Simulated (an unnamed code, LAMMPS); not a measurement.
# How settings change the result for glassy 77ZrO2-23SiO2 (mol %) (90 atoms), part 2 of 3

One fixed geometry of glassy 77ZrO2-23SiO2 (mol %) (90 atoms) is solved on a ladder of settings. A setting counts as converged where the r.m.s. difference of forces stays under 1 % of the r.m.s. force.

unnamed code; Kohn-Sham DFT, PBE, PAW (set soft_2), plane waves.

The cell: 23 Zr, 7 Si and 60 O. The quench rate of 50 K/ps is many orders above laboratory rates. The network of bonds at the start is that of the classical potential that made the cell. Only the Γ point is sampled in the main run, in a cell whose shortest periodic width is 11 Å.

So far. Step 4 (Functional LDA): Forces differ from the reference by 132 meV/Å r.m.s., 17 % of their size; the pressure by -9.5 GPa and the gap by -0.062 eV.

### Step 5. Cutoff 500 eV

The basis is enlarged, to see how much basis error the reference still holds. It goes from 420 to 500 eV.

This step: Kohn-Sham DFT, PBE, PAW (set soft_2), plane waves (unnamed code).

File input.yaml:

```yaml
crystal:
  lattice:
    - [10.55091, 0.0, 0.0]
    - [0.0, 10.55091, 0.0]
    - [0.0, 0.0, 10.55091]
  atoms:
    [... the 90 atom lines of step 3 ...]
kpoints:
  mp_grid: { grid: [1, 1, 1] }
hamiltonian:
  xc: pbe
scf:
  occupations: { method: fixed }
output:
  forces: true
  stress: true
  populations: true
  dos:
    method: { smearing: { sigma: 0.1 } }
    de: 0.1
    projected: { site_lists: { O: [O], Si: [Si], Zr: [Zr] } }
  eigenvalues: true
basis:
  ecutwfc: "500 eV"
```

Started as:

```
dft run input.yaml --threads 4 --pin off --max-ram 8192MiB --backend cpu --events-out ev --progress --plain --runs-dir out
```

Numbers of over 12 decimals in the logs are rounded to 6 here.

The log of the run:

```text
[...]
Crystal: 90 atoms, lattice volume = 1174.545 Å³
Basis set: ecut = 500 eV, 29855 PW (Γ), exchange–correlation on 160×160×160 points (8 copies of the dense FFT grid, shifted against one another)
Bands: 422, of which v1, the nominal top of the filled ones, is band 332 counted from 1 (331 counted from 0)
Symmetry: 1 space group operations
[...]
k-points: 1
[...]
SCF iter   1: F=—  HF=-134854.712277 eV  |F-HF|=—  |Δ(HF+E_count)|=         —  Δρ=4.16e-3  dr2=1.71e-1  ethr=1.77e-3  ⟨swp⟩=5.0  Hψ=1413  notcnv=0  defer=87
[...]
SCF iter   9: F=—  HF=-134854.691776 eV  |F-HF|=—  |Δ(HF+E_count)|=   1.49e-6  Δρ=5.83e-6  dr2=3.89e-7  ethr=1.73e-10  ⟨swp⟩=2.0  Hψ=581  notcnv=0  defer=83
SCF iter  10: F=-134854.691777 eV  HF=-134854.691777 eV  |F-HF|=1.34e-8  |Δ(HF+E_count)|=   1.08e-7  Δρ=2.16e-6  dr2=5.47e-8  ethr=1.51e-11  ⟨swp⟩=12.0  Hψ=2242  notcnv=0
SCF 1 converged in 10 iterations: F = -134854.691777 eV  dr2 = 5.47e-8
[...]
SCF converged after 10 iterations
Free energy (F): -134854.691777 eV
[...]
Internal energy: -134854.691777 eV  (E = F + TS)
E sigma→0 (E₀):  -134854.691777 eV
Fermi energy:    7.702564 eV
[...]
Σ components = -134854.691777   (vs F -134854.691777, Δ=0.00e0)
--- Forces (eV/Å), atoms counted from 1 ---
  atom   1  Zr    -1.39374645    -0.11422470     0.62774248
  atom   2  Zr     0.45738672     1.07068228     0.48971991
  atom   3  Zr     0.47896324     0.15484797    -0.99296860
  atom   4  Zr     0.06648390    -0.37634751     0.05822720
[...]
atom  90  O     -0.10585413    -0.15560229    -0.11674671
  max |Σ_I F_I| component: 7.08e-5 eV/Å
--- Stress (GPa, compression-positive) ---
        3.118399       1.566264       2.636749
        1.566265       0.860085       0.082855
        2.636749       0.082855       1.930641
  P = ⅓ Tr σ = 1.9697 GPa (19.697 kbar)
--- Band table (eV) ---
[...]
--- Löwdin populations: 90 sites ---
  site symbol       q [e]
     0     Zr     10.5592
     1     Zr     10.4644
     2     Zr     10.3766
[...]
89      O      6.6787
  spilling = 0.006030 (of n_electrons = 664.000000)
```

Run time: 30 s. Hardware: 4 threads of Arm Neoverse V1, shared host; peak memory 2 GiB; 1.9 min of CPU time.

Forces differ from the reference by 0.95 meV/Å r.m.s., 0.13 % of their size, well within a tolerance of 1 %; the energy by -3.4 meV/atom.

### Step 6. Own harder PAW set (930 eV)

Another set of potentials is tried, to see how much of the result hangs on them. Both sets freeze the same number of core electrons. Besides, the cutoff goes from 420 to 930 eV.

This step: Kohn-Sham DFT, PBE, PAW (dft set), plane waves (unnamed code).

input.yaml, as its differences from that of step 5:

```diff
@@ -11,2 +11,3 @@
   xc: pbe
+  pseudopotentials: { kind: paw, source: dft }
 scf:
@@ -22,3 +23 @@
   eigenvalues: true
-basis:
-  ecutwfc: "500 eV"
```

The log of the run:

```text
[...]
Crystal: 90 atoms, lattice volume = 1174.545 Å³
Basis set: ecut = 930 eV, 75445 PW (Γ), exchange–correlation on 240×240×240 points (8 copies of the dense FFT grid, shifted against one another)
Bands: 422, of which v1, the nominal top of the filled ones, is band 332 counted from 1 (331 counted from 0)
Symmetry: 1 space group operations
[...]
k-points: 1
[...]
SCF iter   1: F=—  HF=-134897.726859 eV  |F-HF|=—  |Δ(HF+E_count)|=         —  Δρ=6.90e-2  dr2=1.08e2  ethr=3.10e-3  ⟨swp⟩=6.0  Hψ=1526  notcnv=0  defer=87
[...]
SCF iter  14: F=—  HF=-134868.702243 eV  |F-HF|=—  |Δ(HF+E_count)|=   6.65e-7  Δρ=5.97e-6  dr2=3.98e-7  ethr=2.30e-10  ⟨swp⟩=2.0  Hψ=551  notcnv=0  defer=82
SCF iter  15: F=-134868.702243 eV  HF=-134868.702243 eV  |F-HF|=2.36e-8  |Δ(HF+E_count)|=   5.06e-8  Δρ=1.92e-6  dr2=5.80e-8  ethr=1.51e-11  ⟨swp⟩=15.0  Hψ=2552  notcnv=0
SCF 1 converged in 15 iterations: F = -134868.702243 eV  dr2 = 5.80e-8
[...]
SCF converged after 15 iterations
Free energy (F): -134868.702243 eV
[...]
Internal energy: -134868.702243 eV  (E = F + TS)
E sigma→0 (E₀):  -134868.702243 eV
Fermi energy:    7.638885 eV
[...]
Σ components = -134868.702243   (vs F -134868.702243, Δ=0.00e0)
--- Forces (eV/Å), atoms counted from 1 ---
  atom   1  Zr    -1.39440111    -0.11543765     0.62995442
  atom   2  Zr     0.45892424     1.07312249     0.48762437
  atom   3  Zr     0.47852449     0.15494057    -0.99510612
  atom   4  Zr     0.06593194    -0.37727269     0.05825359
[...]
atom  90  O     -0.10585678    -0.15601570    -0.11586679
  max |Σ_I F_I| component: 1.32e-4 eV/Å
--- Stress (GPa, compression-positive) ---
        3.081313       1.566848       2.636213
        1.566848       0.822552       0.084584
        2.636213       0.084584       1.891114
  P = ⅓ Tr σ = 1.9317 GPa (19.317 kbar)
--- Band table (eV) ---
[...]
--- Löwdin populations: 90 sites ---
  site symbol       q [e]
     0     Zr     10.5468
     1     Zr     10.4536
     2     Zr     10.3673
[...]
89      O      6.6880
  spilling = 0.005588 (of n_electrons = 664.000000)
```

It took 88 s on 4 threads; peak memory 4.9 GiB.

Keys that differ from the reference: hamiltonian.pseudopotentials.kind = "paw" and hamiltonian.pseudopotentials.source = "dft".

Forces differ from the reference by 3.8 meV/Å r.m.s., 0.50 % of their size; the pressure by -0.043 GPa. It took 88 s and 15 cycles; the reference's time can't be set against it, since the two runs asked for unlike analyses.

### Step 7. Accuracy low

The program's preset is set to low. The cutoff stays at 420 eV, so this doesn't test the plane-wave basis.

This step: Kohn-Sham DFT, PBE, PAW (set soft_2), plane waves (unnamed code).

input.yaml, the sections that differ from step 6:

```yaml
hamiltonian:
  xc: pbe
output:
  forces: true
  stress: true
  populations: true
  dos:
    method: { smearing: { sigma: 0.08 } }
    de: 0.1
    projected: { site_lists: { O: [O], Si: [Si], Zr: [Zr] } }
  eigenvalues: true
accuracy: low
# crystal, kpoints, scf: as in step 6
```

The log of the run:

```text
[...]
Crystal: 90 atoms, lattice volume = 1174.545 Å³
Basis set: ecut = 420 eV, 22983 PW (Γ), exchange–correlation on 144×144×144 points (8 copies of the dense FFT grid, shifted against one another)
Bands: 422, of which v1, the nominal top of the filled ones, is band 332 counted from 1 (331 counted from 0)
Symmetry: 1 space group operations
[...]
k-points: 1
[...]
SCF iter   1: F=—  HF=-134854.401888 eV  |F-HF|=—  |Δ(HF+E_count)|=         —  Δρ=4.03e-3  dr2=1.68e-1  ethr=1.77e-3  ⟨swp⟩=5.0  Hψ=1413  notcnv=0  defer=87
[...]
SCF iter  10: F=-134854.383786 eV  HF=-134854.383786 eV  |F-HF|=6.02e-9  |Δ(HF+E_count)|=   1.21e-7  Δρ=2.27e-6  dr2=5.88e-8  ethr=1.51e-11  ⟨swp⟩=14.0  Hψ=2229  notcnv=0
SCF 1 converged in 10 iterations: F = -134854.383786 eV  dr2 = 5.88e-8
[...]
SCF converged after 10 iterations
Free energy (F): -134854.383786 eV
[...]
Internal energy: -134854.383786 eV  (E = F + TS)
E sigma→0 (E₀):  -134854.383786 eV
Fermi energy:    7.702264 eV
[...]
--- Forces (eV/Å), atoms counted from 1 ---
  atom   1  Zr    -1.39422924    -0.11508219     0.62575901
  atom   2  Zr     0.45691896     1.06975668     0.48914577
  atom   3  Zr     0.47936005     0.15447260    -0.99205973
  atom   4  Zr     0.06668579    -0.37607481     0.05827833
  atom   5  Zr    -1.28387372    -0.06587969    -0.65640659
  atom   6  Zr     0.33893387     0.40467626     0.19019391
  atom   7  Zr     0.42194116     0.74080485     0.18306638
  atom   8  Zr     0.21579284     0.68369630    -1.40721818
  atom   9  Zr    -1.47599472    -0.86767162    -0.71091565
  atom  10  Zr    -0.06613380    -0.83895950    -0.25135141
  atom  11  Zr     0.29424361     0.14340290    -1.04330334
  atom  12  Zr     0.26241673     0.14826022     1.40063881
  atom  13  Zr     0.44511642     0.11429824    -0.71260195
  atom  14  Zr    -0.39326551     0.11101142    -0.22291407
[...]
atom  89  O      0.08083612    -0.16497926    -0.65780906
  atom  90  O     -0.10561043    -0.15587570    -0.11586549
  max |Σ_I F_I| component: 9.99e-5 eV/Å
--- Stress (GPa, compression-positive) ---
        3.123789       1.567106       2.638831
        1.567107       0.864003       0.081837
        2.638831       0.081837       1.936719
  P = ⅓ Tr σ = 1.9748 GPa (19.748 kbar)
--- Band table (eV) ---
[...]
--- Löwdin populations: 90 sites ---
  site symbol       q [e]
     0     Zr     10.5587
     1     Zr     10.4639
     2     Zr     10.3761
[...]
89      O      6.6793
  spilling = 0.005991 (of n_electrons = 664.000000)
```

Run time: 25 s. Hardware: 4 threads; peak memory 1.6 GiB.

Forces differ from the reference by 0 meV/Å r.m.s., 0 % of their size. The change had no effect here: energy, forces and cycles are those of the reference.

### Step 8. K-mesh 2×2×2

Large cells are often run on few k-points; this run checks whether the reference had enough.

input.yaml, the sections that differ from step 7:

```yaml
kpoints:
  mp_grid: { grid: [2, 2, 2] }
output:
  forces: true
  stress: true
  populations: true
  dos:
    method: { smearing: { sigma: 0.15 } }
    de: 0.1
    projected: { site_lists: { O: [O], Si: [Si], Zr: [Zr] } }
  eigenvalues: true
# crystal, hamiltonian, scf: as in step 7
# accuracy: removed
```

The log of the run:

```text
[...]
Crystal: 90 atoms, lattice volume = 1174.545 Å³
Basis set: ecut = 420 eV, 22983 PW (Γ), exchange–correlation on 144×144×144 points (8 copies of the dense FFT grid, shifted against one another)
Bands: 422, of which v1, the nominal top of the filled ones, is band 332 counted from 1 (331 counted from 0)
Symmetry: 1 space group operations
[...]
k-points: 8
[...]
SCF iter   1: F=—  HF=-134854.512436 eV  |F-HF|=—  |Δ(HF+E_count)|=         —  Δρ=3.99e-3  dr2=1.65e-1  ethr=1.77e-3  ⟨swp⟩=5.0  Hψ=11277  notcnv=0  defer=698
[...]
SCF iter   9: F=—  HF=-134854.493618 eV  |F-HF|=—  |Δ(HF+E_count)|=   1.34e-6  Δρ=5.19e-6  dr2=3.14e-7  ethr=1.70e-10  ⟨swp⟩=2.0  Hψ=4630  notcnv=0  defer=679
SCF iter  10: F=-134854.493619 eV  HF=-134854.493619 eV  |F-HF|=3.61e-9  |Δ(HF+E_count)|=   1.18e-7  Δρ=2.30e-6  dr2=5.98e-8  ethr=1.51e-11  ⟨swp⟩=13.9  Hψ=17763  notcnv=0
SCF 1 converged in 10 iterations: F = -134854.493619 eV  dr2 = 5.98e-8
[...]
SCF converged after 10 iterations
Free energy (F): -134854.493619 eV
[...]
Internal energy: -134854.493619 eV  (E = F + TS)
E sigma→0 (E₀):  -134854.493619 eV
Fermi energy:    7.735187 eV
[...]
Σ components = -134854.493619   (vs F -134854.493619, Δ=0.00e0)
--- Forces (eV/Å), atoms counted from 1 ---
  atom   1  Zr    -1.41190934    -0.11664878     0.61951060
  atom   2  Zr     0.44335234     1.07002884     0.46089065
  atom   3  Zr     0.47592679     0.13569063    -0.98908737
  atom   4  Zr     0.09117068    -0.32579048     0.11659419
[...]
atom  90  O     -0.08989068    -0.16568131    -0.11668279
  max |Σ_I F_I| component: 9.54e-5 eV/Å
--- Stress (GPa, compression-positive) ---
        3.136141       1.565295       2.635415
        1.565296       0.826422       0.073134
        2.635416       0.073135       1.934452
  P = ⅓ Tr σ = 1.9657 GPa (19.657 kbar)
--- Band table (eV; the first three rows and the last of 8) ---
[...]
--- Löwdin populations: 90 sites ---
  site symbol       q [e]
     0     Zr     10.5582
     1     Zr     10.4633
     2     Zr     10.3765
[...]
89      O      6.6785
  spilling = 0.005994 (of n_electrons = 664.000000)
```

Elapsed: 4.1 min, on 4 threads; peak memory 5.8 GiB.

The program notes that it cut back its work space to fit the memory limit.

Forces differ from the reference by 15 meV/Å r.m.s., 1.9 % of their size, over a tolerance of 1 %; the energy by -1.2 meV/atom and the gap by -0.067 eV. It took 4.1 min and 10 cycles; the reference's time can't be set against it, since the two runs asked for unlike analyses. This is the tighter run, so the reference isn't converged in this setting (nor is this run shown to be).

### Step 9. Functional r2SCAN (500 eV)

The meta-GGA r2SCAN uses the kinetic energy density as well as the density and its gradient. Besides, the cutoff goes from 420 to 500 eV.

This step: Kohn-Sham DFT, r2SCAN, PAW (set soft_2), plane waves (unnamed code).

input.yaml, the sections that differ from step 8:

```yaml
kpoints:
  mp_grid: { grid: [1, 1, 1] }
hamiltonian:
  xc: r2scan
output:
  forces: true
  stress: true
  populations: true
  dos:
    method: { smearing: { sigma: 0.1 } }
    de: 0.1
    projected: { site_lists: { O: [O], Si: [Si], Zr: [Zr] } }
  eigenvalues: true
# crystal, scf: as in step 8
```

The log of the run:

```text
[...]
Crystal: 90 atoms, lattice volume = 1174.545 Å³
Basis set: ecut = 500 eV, 29855 PW (Γ), exchange–correlation on 320×320×320 points (64 copies of the dense FFT grid, shifted against one another)
Bands: 422, of which v1, the nominal top of the filled ones, is band 332 counted from 1 (331 counted from 0)
Symmetry: 1 space group operations
[...]
k-points: 1
[...]
SCF iter   1: F=—  HF=-135219.588250 eV  |F-HF|=—  |Δ(HF+E_count)|=         —  Δρ=1.40e-2  dr2=2.98e0  dr2_τ=6.11e0  ethr=1.77e-3  ⟨swp⟩=5.0  Hψ=1367  notcnv=0  defer=87
[...]
SCF iter   9: F=—  HF=-135221.030469 eV  |F-HF|=—  |Δ(HF+E_count)|=   1.02e-7  Δρ=7.37e-6  dr2=6.75e-7  dr2_τ=6.77e-8  ethr=6.97e-10  ⟨swp⟩=2.0  Hψ=581  notcnv=0  defer=82
SCF iter  10: F=-135221.030470 eV  HF=-135221.030470 eV  |F-HF|=4.05e-8  |Δ(HF+E_count)|=   8.99e-8  Δρ=2.49e-6  dr2=6.48e-8  dr2_τ=8.12e-9  ethr=1.51e-11  ⟨swp⟩=13.0  Hψ=2159  notcnv=0
SCF 1 converged in 10 iterations: F = -135221.030470 eV  dr2 = 6.48e-8
[...]
SCF converged after 10 iterations
Free energy (F): -135221.030470 eV
[...]
Internal energy: -135221.030470 eV  (E = F + TS)
E sigma→0 (E₀):  -135221.030470 eV
Fermi energy:    7.383231 eV
[...]
Σ components = -135221.030470   (vs F -135221.030470, Δ=0.00e0)
--- Forces (eV/Å), atoms counted from 1 ---
  atom   1  Zr    -1.42857275    -0.12941395     0.69129426
  atom   2  Zr     0.43572414     1.13914045     0.54638243
  atom   3  Zr     0.49772713     0.18879702    -1.04523135
  atom   4  Zr     0.06541754    -0.39751538     0.08951903
[...]
atom  90  O     -0.14152266    -0.15550805    -0.10121407
  max |Σ_I F_I| component: 8.37e-5 eV/Å
--- Stress (GPa, compression-positive) ---
       -0.536870       1.615513       2.767955
        1.615513      -2.881993       0.180752
        2.767955       0.180753      -1.871858
  P = ⅓ Tr σ = -1.7636 GPa (-17.636 kbar)
--- Band table (eV) ---
[...]
--- Löwdin populations: 90 sites ---
  site symbol       q [e]
     0     Zr     10.4622
     1     Zr     10.3672
     2     Zr     10.2733
[...]
89      O      6.7257
  spilling = 0.006127 (of n_electrons = 664.000000)
```

The job ended after 53 s (4 threads; peak memory 3.4 GiB; 3.5 min of CPU time).

Forces differ from the reference by 109 meV/Å r.m.s., 14 % of their size; the pressure by -3.7 GPa and the gap by +0.42 eV. It took 53 s and 10 cycles; the reference's time can't be set against it, since the two runs asked for unlike analyses.

### Step 10. R2SCAN+rVV10 (500 eV)

The model changes to r2SCAN+rVV10: the semilocal functional is swapped along with the treatment of dispersion, so the differences belong to both. Besides, the cutoff goes from 420 to 500 eV.

This step: Kohn-Sham DFT, r2SCAN+rVV10, PAW (set soft_2), plane waves (unnamed code).

input.yaml, as its differences from that of step 9:

```diff
@@ -11,2 +11,3 @@
   xc: r2scan
+  dispersion: rvv10
 scf:
@@ -18,3 +19,3 @@
   dos:
-    method: { smearing: { sigma: 0.1 } }
+    method: { smearing: { sigma: 0.15 } }
     de: 0.1
```

The log of the run:

```text
[...]
Crystal: 90 atoms, lattice volume = 1174.545 Å³
Basis set: ecut = 500 eV, 29855 PW (Γ), exchange–correlation on 360×360×360 points (64 copies of the dense FFT grid, shifted against one another)
Bands: 422, of which v1, the nominal top of the filled ones, is band 332 counted from 1 (331 counted from 0)
Symmetry: 1 space group operations
[...]
k-points: 1
[... 4 lines on functional and potentials left out ...]
rVV10 density: all electrons in the spheres
[...]
SCF iter   1: F=—  HF=-135165.915981 eV  |F-HF|=—  |Δ(HF+E_count)|=         —  Δρ=1.24e-2  dr2=2.45e0  dr2_τ=5.83e0  ethr=1.77e-3  ⟨swp⟩=5.0  Hψ=1366  notcnv=0  defer=87
[...]
SCF iter   9: F=—  HF=-135167.450126 eV  |F-HF|=—  |Δ(HF+E_count)|=   2.24e-7  Δρ=7.56e-6  dr2=7.15e-7  dr2_τ=7.67e-8  ethr=7.48e-10  ⟨swp⟩=2.0  Hψ=576  notcnv=0  defer=86
SCF iter  10: F=-135167.450126 eV  HF=-135167.450126 eV  |F-HF|=2.50e-8  |Δ(HF+E_count)|=   4.26e-8  Δρ=2.71e-6  dr2=8.02e-8  dr2_τ=9.41e-9  ethr=1.51e-11  ⟨swp⟩=11.0  Hψ=2225  notcnv=0
SCF 1 converged in 10 iterations: F = -135167.450126 eV  dr2 = 8.02e-8
[...]
SCF converged after 10 iterations
Free energy (F): -135167.450126 eV
[...]
Internal energy: -135167.450126 eV  (E = F + TS)
E sigma→0 (E₀):  -135167.450126 eV
Fermi energy:    7.363086 eV
[...]
Σ components = -135167.450126   (vs F -135167.450126, Δ=0.00e0)
--- Forces (eV/Å), atoms counted from 1 ---
  atom   1  Zr    -1.41993075    -0.11202416     0.68202879
  atom   2  Zr     0.43870430     1.13685341     0.53122323
  atom   3  Zr     0.47358880     0.18516923    -1.05004437
  atom   4  Zr     0.06799008    -0.39810650     0.08482808
[...]
atom  90  O     -0.13736326    -0.15440193    -0.09625028
  max |Σ_I F_I| component: 8.96e-5 eV/Å
--- Stress (GPa, compression-positive) ---
       -1.602389       1.614295       2.766010
        1.614295      -3.953207       0.172486
        2.766010       0.172487      -2.951843
  P = ⅓ Tr σ = -2.8358 GPa (-28.358 kbar)
--- Band table (eV) ---
[...]
--- Löwdin populations: 90 sites ---
  site symbol       q [e]
     0     Zr     10.4669
     1     Zr     10.3725
     2     Zr     10.2785
[...]
89      O      6.7227
  spilling = 0.006148 (of n_electrons = 664.000000)
```

Run time: 2.3 min. Hardware: 4 threads; peak memory 4.4 GiB; 9.1 min of CPU time.

Keys that differ from the reference: hamiltonian.dispersion = "rvv10" and hamiltonian.xc = "r2scan".

Forces differ from the reference by 97 meV/Å r.m.s., 13 % of their size; the pressure by -4.8 GPa and the gap by +0.42 eV. It took 2.3 min and 10 cycles; the reference's time can't be set against it, since the two runs asked for unlike analyses.

(Part 2 of 3 ends here.)

[Logs are printed without paths, hosts, clocks, repeated set-up lines and the standing remarks that a program may print on its own settings, such as how far it seeks lower states.]

[Hosts, paths, dates, database ids (printed as entryN), source tags and the programs' standing remarks are cut or masked in the printed files.]
